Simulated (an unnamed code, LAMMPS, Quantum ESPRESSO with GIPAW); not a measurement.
# P4Si3Ca2Na4O20: which units give the 31P lines?

The model is a phosphosilicate glass of 33 atoms, P4Si3Ca2Na4O20, relaxed by DFT. Its 31P parameters were calculated by GIPAW (PBE, shifts against 85 % H3PO4).

Simulated spectrum: 31P MAS at 12.5 kHz, 16.4 T (282.9 MHz), lines broadened by 2 ppm; rigid lattice, with dipolar and J couplings left out.

```json
{"δ (ppm)": "137", "intensity": "0.00"}
{"δ (ppm)": "128", "intensity": "0.00"}
{"δ (ppm)": "120", "intensity": "0.00"}
{"δ (ppm)": "111", "intensity": "0.00"}
{"δ (ppm)": "102", "intensity": "0.00"}
{"δ (ppm)": "93", "intensity": "0.00"}
{"δ (ppm)": "85", "intensity": "0.05"}
{"δ (ppm)": "76", "intensity": "0.02"}
{"δ (ppm)": "67", "intensity": "0.00"}
{"δ (ppm)": "58", "intensity": "0.03"}
{"δ (ppm)": "50", "intensity": "0.00"}
{"δ (ppm)": "41", "intensity": "0.18"}
{"δ (ppm)": "32", "intensity": "0.05"}
{"δ (ppm)": "30", "intensity": "0.37"}
{"δ (ppm)": "27", "intensity": "0.39"}
{"δ (ppm)": "24", "intensity": "0.01"}
{"δ (ppm)": "15", "intensity": "0.22"}
{"δ (ppm)": "14", "intensity": "0.27"}
{"δ (ppm)": "6", "intensity": "0.00"}
{"δ (ppm)": "-3", "intensity": "0.83"}
{"δ (ppm)": "-3", "intensity": "1.00"}
{"δ (ppm)": "-12", "intensity": "0.04"}
{"δ (ppm)": "-14", "intensity": "0.71"}
{"δ (ppm)": "-18", "intensity": "0.70"}
{"δ (ppm)": "-21", "intensity": "0.02"}
{"δ (ppm)": "-29", "intensity": "0.43"}
{"δ (ppm)": "-30", "intensity": "0.93"}
{"δ (ppm)": "-38", "intensity": "0.00"}
{"δ (ppm)": "-47", "intensity": "0.11"}
{"δ (ppm)": "-56", "intensity": "0.01"}
{"δ (ppm)": "-58", "intensity": "0.26"}
{"δ (ppm)": "-64", "intensity": "0.02"}
{"δ (ppm)": "-73", "intensity": "0.03"}
{"δ (ppm)": "-82", "intensity": "0.00"}
{"δ (ppm)": "-90", "intensity": "0.01"}
{"δ (ppm)": "-99", "intensity": "0.00"}
{"δ (ppm)": "-108", "intensity": "0.02"}
{"δ (ppm)": "-117", "intensity": "0.01"}
{"δ (ppm)": "-125", "intensity": "0.00"}
{"δ (ppm)": "-134", "intensity": "0.00"}
{"δ (ppm)": "-143", "intensity": "0.00"}
{"δ (ppm)": "-152", "intensity": "0.00"}
{"δ (ppm)": "-160", "intensity": "0.00"}
{"δ (ppm)": "-169", "intensity": "0.00"}
```

Well-separated maxima, weaker and overlapping ones left out (ppm: height): 30: 0.37, 27: 0.39, 14: 0.27, -3: 1.00, -14: 0.71, -18: 0.70, -30: 0.93, -48: 0.25, -58: 0.26, -62: 0.24. Spinning sidebands lie 44 ppm apart.

```
line  δ_iso (ppm)  span on the shift scale (ppm)
   1         -3.5                          126.9
   2        -14.0                          172.1
   3        -17.6                          172.9
   4        -30.2                          130.8
```

Q: Sort the P atoms by their surroundings.

In the model: Q1: line 1; Q2: lines 2, 3; Q3: line 4. The classes stand apart in shift.

| atom | surroundings | further | mean bond (Å) | bridge angle (°) | δ_iso (ppm) |
| --- | --- | --- | --- | --- | --- |
| P2 | Q1 | next 1 P | 1.566 | 128 | -3.5 |
| P1 | Q2 | next 1 P, 1 Si | 1.564 | 128 | -14.0 |
| P4 | Q2 | next 1 P, 1 Si | 1.560 | 132 | -17.6 |
| P3 | Q3 | next 1 P, 2 Si | 1.551 | 142 | -30.2 |

The mean 31P shift falls with the number of bridging anions, by 12 to 14 ppm per bridge from Q1 to Q3, the order on which Qn assignments rest, though with so few atoms angles weigh in as well. The shares of structural units belong to this one small cell, cooled at 20 K/ps, and are not those of a real glass. The k mesh (2×2×2, shifted) is coarse and was not converged for this cell. The reference line of 31P has a scatter of 0.93 ppm.

Measured cost of this study's runs, whether or not they are used above (PBE, Na4Ca2Si3P4O20, 33 atoms, k-mesh 2×2×2, cutoff 70 Ry), all on 4 MPI ranks of Intel Xeon 6975P-C (Granite Rapids), shared host:

| program | run | wall time |
| --- | --- | --- |
| Quantum ESPRESSO's pw.x | SCF | 6.5 min |
| Quantum ESPRESSO's gipaw.x | NMR shieldings | 58 min |

Each time is that of one step. Some steps read the files of earlier runs, which need not all be listed here.

[Logs are printed without paths, hosts, clocks, repeated set-up lines and the standing remarks that a program may print on its own settings, such as how far it seeks lower states.]

[Hosts, paths, dates, database ids (printed as entryN), source tags and the programs' standing remarks are cut or masked in the printed files.]

[Where a shifted k mesh is named, it is that of the shielding runs; field gradients and relaxations by the unnamed code can have run on the unshifted mesh.]

[This study's Quantum ESPRESSO runs used a patched development version (8.0dev).]
